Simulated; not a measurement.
## BAs monolayer: energy less the reference against strain, fitted and tested on a withheld row

System: BAs monolayer, 1 B and 1 As in the cell. From the study “BAs monolayer under uniaxial strain along the armchair direction, normal to a, with the width clamped”.

Method: DFT PBE, scalar-relativistic, plane waves, PAW; PAW set soft_1. Settings shared by all rows: cutoff 420 eV, 9×9×1 k-mesh. The width is clamped, so the contraction across the strain that a free sheet shows is left out. The starting cell was built on a prototype and not taken from a measurement. Only the zone centre was solved, so an instability at another wavevector cannot show here.

Energies are extrapolated to zero smearing, and E0 is that at rest; the cell is clamped and the atoms are relaxed.

Computed values, one withheld:

```tsv
strain (%)	energy less the reference (meV/atom)
-3	18.32
-2	8.02
-1	1.97
0	0.00
1	1.91
2	?
3	16.63
4	29.06
5	44.62
```

**Question.** Fit the rows given and predict the energy less the reference at strain = 2 %.

**Law.** Counted from rest, the energy starts with the square of the strain, and a cubic term holds the first anharmonic part. In symbols, E = c2 x² + c3 x³, x in %, with energy less the reference in meV/atom.

**Fit.** Least squares on 7 rows gives c2 = 1.9416 and c3 = -0.031359.

```tsv
strain (%)	computed	fit	computed − fit
-3	18.32	18.321	-0.001
-2	8.02	8.017	0.003
-1	1.97	1.973	-0.003
1	1.91	1.910	0.000
3	16.63	16.628	0.002
4	29.06	29.059	0.001
5	44.62	44.620	0.000
```

The cubic term is negative, so stretching costs less than compression of the same size.

**Prediction.** At strain = 2 % the law predicts 7.516 meV/atom. The computed value is 7.52 meV/atom, within one unit of its last digit of the prediction. The row lies between fitted rows, so this is an interpolation. The miss is of the size of the rounding of the printed values.

Measured cost of this study's runs, whether or not they are used above (PBE, BAs, 2 atoms, k-mesh 9×9×1, cutoff 420 eV), all on 4 threads of Arm Neoverse V2, shared host:

| run | runs | wall time |
| --- | --- | --- |
| cell relaxation | 2 | 2.3 to 4.1 s each |
| DFPT phonons | 9 | 8.2 to 13 s each |
| relaxation of atoms | 8 | 6.1 to 7 s each |

[Logs are printed without paths, hosts, clocks, repeated set-up lines and the standing remarks that a program may print on its own settings, such as how far it seeks lower states.]

[Hosts, paths, dates, database ids (printed as entryN), source tags and the programs' standing remarks are cut or masked in the printed files.]
